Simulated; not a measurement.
# Structural relaxation of random alloy of the zinc-blende GaAs-AlAs line, x = 0.125 (64 atoms), part 2 of 3

Wanted: the relaxed structure of random alloy of the zinc-blende GaAs-AlAs line, x = 0.125 (64 atoms) and its electronic structure.

Kohn-Sham DFT, PBE, PAW (set soft_2), plane waves.

The cell: 28 Ga, 32 As and 4 Al. The host structure and its lattice constant were typed by rule, without a check against the phase diagram. Only the Γ point is sampled in the main run, in a cell whose shortest periodic width is 11 Å.

So far. Step 3 (Cell and atoms relaxed): The relaxation changed the energy by -4.93 meV/atom, and atoms moved by 0.031 Å r.m.s., 0.066 Å at most.

## (5) Single point at the relaxed geometry

The electronic structure is read at the final geometry, in a run of its own.

Input file input.yaml:

```yaml
crystal:
  lattice:
    - [11.49028, -9.0e-05, 0.00023]
    - [-9.0e-05, 11.48732, -0.00015]
    - [0.00023, -0.00015, 11.49232]
  atoms:
    - { symbol: Ga, position: [0.00018, 0.00022, 0.00012] }
    - { symbol: As, position: [0.12531, 0.12537, 0.12508] }
    - { symbol: Ga, position: [0.00029, 0.25015, 0.25021] }
    - { symbol: As, position: [0.12553, 0.37559, 0.37477] }
    [... 54 atom lines left out ...]
    - { symbol: Ga, position: [0.50009, 0.75019, 0.75013] }
    - { symbol: As, position: [0.6252, 0.87526, 0.875] }
    - { symbol: Ga, position: [0.75014, 0.50007, 0.7501] }
    - { symbol: As, position: [0.87506, 0.62516, 0.87498] }
    - { symbol: Ga, position: [0.75013, 0.7503, 0.50016] }
    - { symbol: As, position: [0.87513, 0.87529, 0.6253] }
kpoints:
  mp_grid: { grid: [1, 1, 1] }
hamiltonian:
  xc: pbe
scf:
  occupations: { method: fermi_dirac, width: 0.025 }
output:
  forces: true
  stress: true
  populations: true
  dos:
    method: { smearing: { sigma: 0.08 } }
    de: 0.05
    projected: { site_lists: { Al: [Al], As: [As], Ga: [Ga] } }
  eigenvalues: true
  write_density: true
  write_potential: true
  volumetric_format: npy
```

Run with:

```sh
> dft run input.yaml --threads 4 --pin off --max-ram 8192MiB --backend cpu --events-out ev --progress --plain --runs-dir out
```

Numbers of over 12 decimals in the logs are rounded to 6 here.

The log of the run:

```text
[...]
Crystal: 64 atoms, lattice volume = 1516.900 Å³
Basis set: ecut = 420 eV, 29423 PW (Γ), exchange–correlation on 160×160×160 points (8 copies of the dense FFT grid, shifted against one another)
Bands: 514, of which v1, the nominal top of the filled ones, is band 428 counted from 1 (427 counted from 0)
Symmetry: 1 space group operations
[...]
k-points: 1
[...]
SCF iter   1: F=—  HF=-263488.591243 eV  |F-HF|=—  |Δ(HF+E_count)|=         —  Δρ=1.80e-3  dr2=2.87e-2  ethr=1.77e-3  ⟨swp⟩=6.0  Hψ=1844  notcnv=0  defer=1
[...]
SCF iter   9: F=-263488.561418 eV  HF=-263488.561418 eV  |F-HF|=8.38e-9  |Δ(HF+E_count)|=   6.46e-8  Δρ=1.09e-6  dr2=1.06e-8  ethr=1.17e-11  ⟨swp⟩=8.0  Hψ=3305  notcnv=0
SCF 1 converged in 9 iterations: F = -263488.561418 eV  dr2 = 1.06e-8
[...]
SCF converged after 9 iterations
Free energy (F): -263488.561418 eV
[...]
Internal energy: -263488.559689 eV  (E = F + TS)
E sigma→0 (E₀):  -263488.560553 eV
Entropy (-TS):   -0.001729 eV (-0.027 meV/atom)
Fermi energy:    7.565723 eV
[...]
--- Forces (eV/Å), atoms counted from 1 ---
  atom   1  Ga     0.00240768    -0.00007941     0.00156106
  atom   2  As    -0.00116840    -0.00049610    -0.00131847
  atom   3  Ga    -0.00176165     0.00048496     0.00126503
  atom   4  As    -0.00140546     0.00041317    -0.00232397
  atom   5  Ga    -0.00189173     0.00249712    -0.00320273
  atom   6  As    -0.00022758    -0.00089698     0.00255962
  atom   7  Ga     0.00402201    -0.00038015    -0.00278407
  atom   8  As     0.00087173    -0.00080678     0.00103469
  atom   9  Ga    -0.00343068     0.00096681    -0.00368483
  atom  10  As     0.00206706    -0.00107645     0.00170393
  atom  11  Ga     0.00089045     0.00445140    -0.00184597
  atom  12  As    -0.00163376    -0.00159397     0.00297739
  atom  13  Ga     0.00598085     0.00058437     0.00236695
  atom  14  As    -0.00158211    -0.00458704    -0.00092886
[...]
atom  63  Ga    -0.00196440     0.00185130    -0.00239557
  atom  64  As     0.00083017     0.00147041    -0.00048009
  max |Σ_I F_I| component: 6.97e-7 eV/Å
--- Stress (GPa, compression-positive) ---
        0.033264       0.003715       0.001219
        0.003715       0.046192       0.001190
        0.001219       0.001190       0.019630
  P = ⅓ Tr σ = 0.0330 GPa (0.330 kbar)
--- Band table (eV) ---
[...]
--- Löwdin populations: 64 sites ---
  site symbol       q [e]
     0     Ga     12.9167
     1     As     15.0427
     2     Ga     12.9138
[...]
63     As     15.0434
  spilling = 0.001516 (of n_electrons = 856.000000)
```

The job ended after 1.9 min (4 threads of Intel Xeon at 2.50GHz (Skylake/Cascade Lake), shared host; peak memory 2.3 GiB; 3.8 min of CPU time).

Numbers from this run:

| Property | Result |
| --- | --- |
| free energy | -263488.5614 eV |
| free energy per atom | -4117.0088 eV/atom |
| SCF cycles | 9 |
| pressure | 0.03303 GPa |
| r.m.s. force component | 0.00211 eV/Å |
| longest force | 0.00646 eV/Å |
| Fermi energy | 7.566 eV |
| gap (highest filled to lowest empty level) | 0.3307 eV |
| spilling of the projection | 0.001516 |

Löwdin charges by element (they lack the spilled electrons, 0.020 e an atom on average):

```
element  coordination  atoms  mean charge (e)  spread   least     most
     Al           all      4            0.406  7.0e-4   0.405    0.407
     As           all     32          -0.0849  0.0509  -0.210  -0.0427
     Ga           all     28           0.0853  0.0011  0.0832   0.0879
```

Charge against the make-up of the first shell:

| Ga neighbours of As | atoms | mean charge (e) |
| --- | --- | --- |
| 2 | 2 | -0.21 |
| 3 | 12 | -0.126 |
| 4 | 18 | -0.043 |

States in the cell by windows of 1 eV, zero at the Fermi level; the larger projections on atomic orbitals stand beside the total:

```csv
from (eV),to (eV),total,As p,Ga p,Ga s,As s
-10,-7,0.0,0.0,0.0,0.0,0.0
-7,-6,26.0,11.2,1.3,12.2,0.3
-6,-5,24.0,10.2,1.8,7.9,2.5
-5,-4,9.7,4.2,0.2,2.9,1.8
-4,-3,50.3,29.4,15.7,1.4,0.7
-3,-2,12.0,7.8,3.7,0.0,0.0
-2,-1,64.0,45.9,15.6,0.0,0.0
-1,0,6.0,5.2,0.7,0.0,0.0
0,1,10.0,1.0,1.7,3.7,2.6
1,2,23.7,5.3,7.8,4.7,1.8
2,3,29.9,7.5,9.1,5.4,3.5
3,4,12.4,2.3,5.9,0.6,1.0
4,5,42.0,13.7,14.1,3.8,0.5
```

Between -26 and -10 eV lie 344 more states.

The stored curve holds about 536 of the 856 electrons; the rest, give or take the few that broadening carries across the Fermi level, lie in deeper levels below its range.

The levels nearest the highest filled one (over half full), pooled over k-points and spins:

```csv
level less the highest filled one (eV),occupation
-1.03,2
-1.03,2
-1.02,2
-0.003,2.00
-8.0e-4,2.00
0,2.00
0.331,0.005
0.873,0
0.965,0
0.974,0
1.06,0
1.52,0
```

Electrostatic potential energy in the ac plane at fractional y = 0.250, with atoms of Ga and Al within 0.2 Å of it. With pseudopotentials it is smooth inside the atoms' cores, unlike the true potential.

Values in eV, 13 rows by 16 columns, each cell a mean:
```
 11  10   6  -9 -11   2  10  11  11  10   6  -9 -11   2  10  11
  8   9   9   8   8   9   9   8   8   9   9   8   8   9   9   9
-11   3  10  11  11  10   6  -5  -6   3  10  11  11  10   6  -9
-14   0  10  11  11  10   5  -7  -6   0  10  11  11  11   5 -13
  5   8   9  10  10  10   9   5   4   8   9  10  10   9   9   6
 11  10   7  -4  -6   5  10  11  11  10   7  -2  -4   5  10  11
 11  11   4 -14 -15  -1  10  11  11  10   4  -7  -4  -1  10  11
 11  10   8   1  -1   7  10  10  11  10   8   1   0   7  10  10
  0   7  10  10  10  10   8   2   0   7  10  10  10  10   8   2
-15  -1  10  11  11  11   4 -14 -15  -1  10  11  11  11   4 -14
 -7   5  10  11  11  10   7  -4  -7   5  10  11  11  10   7  -4
 10  10   9   6   5   8   9  10  10  10   9   6   5   8   9  10
 11  11   5 -12 -14   0  10  11  11  11   5 -12 -14   0  10  11
```
Columns run along a (11.5 Å; values clipped at the 3rd and 97th percentile), rows up along c (11.5 Å). Atoms in or near the plane, at fractional coordinates: Ga at (0.00, 0.25), Ga at (0.25, 0.00), Ga at (0.00, 0.75), Ga at (0.25, 0.50), Ga at (0.50, 0.25), Ga at (0.75, 0.00), Al at (0.50, 0.75), Al at (0.75, 0.50).

Valence density in the ac plane at fractional y = 0.250, with atoms of Ga and Al within 0.2 Å of it. It is the smooth field of the valence electrons, not physical close to the nuclei.

Ten steps, logarithmic in the rise over the least value, from '_' (0 e/Å³) to '@' (28 e/Å³), each cell a mean:
```
__________..--##%%++::..__________________..--##%%++::..________
__________....::::::....__________________....::::::....________
________________________________________________________________
......____________________________________________________......
==--....__________________....______..____________________..::==
@@**::..__________________________________________________..==%%
%%++::..____________________________..____________________..--##
::::....__________________....____....____________________....::
________________________________________________________________
__________............____________________..________..__________
__________..::==++--....__________________....______..__________
__________..==%%@@##::..________________________________________
__________..--##%%++::..__________________..________..__________
__________....::::::....__________________....____....__________
________________________________________________________________
......____________________............____________________......
==--....__________________..::====--....__________________..::==
@@**::..__________________..==%%@@**::..__________________..==%%
%%++::..__________________..--##%%++::..__________________..--##
::::....__________________....::::::....__________________....::
________________________________________________________________
__________............____________________............__________
__________..::==++--....__________________..::==++--....________
__________..==%%@@##::..__________________..==%%@@##::..________
```
Columns run along a (11.5 Å), rows up along c (11.5 Å). Atoms in or near the plane, at fractional coordinates: Ga at (0.00, 0.25), Ga at (0.25, 0.00), Ga at (0.00, 0.75), Ga at (0.25, 0.50), Ga at (0.50, 0.25), Ga at (0.75, 0.00), Al at (0.50, 0.75), Al at (0.75, 0.50).

Mean Löwdin charges: Al +0.41, As -0.08, Ga +0.09 e. Charges this small depend on the projection, at times even in sign. The charge on As changes by +0.083 e for each Ga neighbour that takes the place of another kind, on average. Just under the Fermi level the largest share is As p (87 % of the projected weight), just over it Ga s (54 % of the projected weight).

The surroundings of As42, whose charge lies farthest from its element's mean, nearest first, numbered as they follow in the input and with coordinates relative to it.

```
atom      x      y      z  distance (Å)  bonds  Löwdin charge (e)
As42   0.00   0.00   0.00          0.00      4              -0.21
Al43  -1.44   1.43   1.43          2.48      4               0.41
Al47   1.44   1.42  -1.44          2.48      4               0.41
Ga45   1.43  -1.44   1.44          2.49      4               0.09
Ga41  -1.44  -1.44  -1.44          2.49      4               0.09
As44  -0.01   2.86   2.87          4.05      4              -0.13
As36   0.01   2.86  -2.87          4.05      4              -0.13
As48   2.87   2.86   0.00          4.05      4              -0.13
As16  -2.87   2.86   0.01          4.06      4              -0.21
As14  -2.87   0.00   2.87          4.06      4              -0.13
```

The column of bonds counts only the pairs As-Ga within 2.88 Å, As-Al within 2.88 Å; other neighbours, such as metal atoms beside each other in a compound, aren't counted, and periodic images can show an atom twice.

## (6) K-mesh 2×2×2

Large cells are often run on few k-points; this run checks whether the reference had enough.

Edit input.yaml of step 5 so:

```diff
@@ -8,3 +8,3 @@
 kpoints:
-  mp_grid: { grid: [1, 1, 1] }
+  mp_grid: { grid: [2, 2, 2] }
 hamiltonian:
@@ -22,4 +22 @@
   eigenvalues: true
-  write_density: true
-  write_potential: true
-  volumetric_format: npy
```

The log of the run:

```text
[...]
Crystal: 64 atoms, lattice volume = 1516.900 Å³
Basis set: ecut = 420 eV, 29423 PW (Γ), exchange–correlation on 160×160×160 points (8 copies of the dense FFT grid, shifted against one another)
Bands: 514, of which v1, the nominal top of the filled ones, is band 428 counted from 1 (427 counted from 0)
Symmetry: 1 space group operations
[...]
k-points: 8
[...]
SCF iter   1: F=—  HF=-263494.333352 eV  |F-HF|=—  |Δ(HF+E_count)|=         —  Δρ=1.71e-3  dr2=8.21e-2  ethr=1.77e-3  ⟨swp⟩=6.0  Hψ=14579  notcnv=0  defer=33
[...]
SCF iter   8: F=—  HF=-263494.289585 eV  |F-HF|=—  |Δ(HF+E_count)|=   2.59e-6  Δρ=2.30e-6  dr2=1.50e-7  ethr=8.24e-11  ⟨swp⟩=2.0  Hψ=6719  notcnv=0  defer=561
SCF iter   9: F=-263494.289585 eV  HF=-263494.289585 eV  |F-HF|=8.67e-9  |Δ(HF+E_count)|=   5.94e-9  Δρ=9.11e-7  dr2=8.47e-9  ethr=1.17e-11  ⟨swp⟩=10.2  Hψ=19810  notcnv=0
SCF 1 converged in 9 iterations: F = -263494.289585 eV  dr2 = 8.47e-9
[...]
SCF converged after 9 iterations
Free energy (F): -263494.289585 eV
[...]
Internal energy: -263494.289416 eV  (E = F + TS)
E sigma→0 (E₀):  -263494.289500 eV
Entropy (-TS):   -0.000168 eV (-0.003 meV/atom)
Fermi energy:    7.524072 eV
[...]
Σ components = -263494.289585   (vs F -263494.289585, Δ=0.00e0)
--- Forces (eV/Å), atoms counted from 1 ---
  atom   1  Ga     0.00176883     0.00209006    -0.00100654
  atom   2  As    -0.00644643    -0.00952025    -0.00316077
  atom   3  Ga    -0.00050027     0.00192638     0.00052773
  atom   4  As    -0.00357245    -0.00072604     0.00491659
[...]
atom  64  As    -0.00105117     0.00107659    -0.01037830
  max |Σ_I F_I| component: 7.27e-7 eV/Å
--- Stress (GPa, compression-positive) ---
       -0.095849       0.001103      -0.003504
        0.001103      -0.083523       0.001446
       -0.003504       0.001446      -0.108249
  P = ⅓ Tr σ = -0.0959 GPa (-0.959 kbar)
--- Band table (eV; the first three rows and the last of 8) ---
[...]
--- Löwdin populations: 64 sites ---
  site symbol       q [e]
     0     Ga     12.9412
     1     As     15.0169
     2     Ga     12.9378
[...]
63     As     15.0176
  spilling = 0.001552 (of n_electrons = 856.000000)
```

The job ended after 14 min (4 threads; peak memory 6 GiB).

The program notes that it cut back its work space to fit the memory limit.

Geometry and reference: those of the single point at the relaxed geometry.

Forces differ from those of the single point at the relaxed geometry by 3.6 meV/Å r.m.s.; the energy by -90 meV/atom, the pressure by -0.13 GPa and the gap by +0.014 eV. It took 14 min and 9 cycles; the reference's time can't be set against it, since the two runs asked for unlike analyses.

(Part 2 of 3 ends here.)

[Logs are printed without paths, hosts, clocks, repeated set-up lines and the standing remarks that a program may print on its own settings, such as how far it seeks lower states.]

[Hosts, paths, dates, database ids (printed as entryN), source tags and the programs' standing remarks are cut or masked in the printed files.]
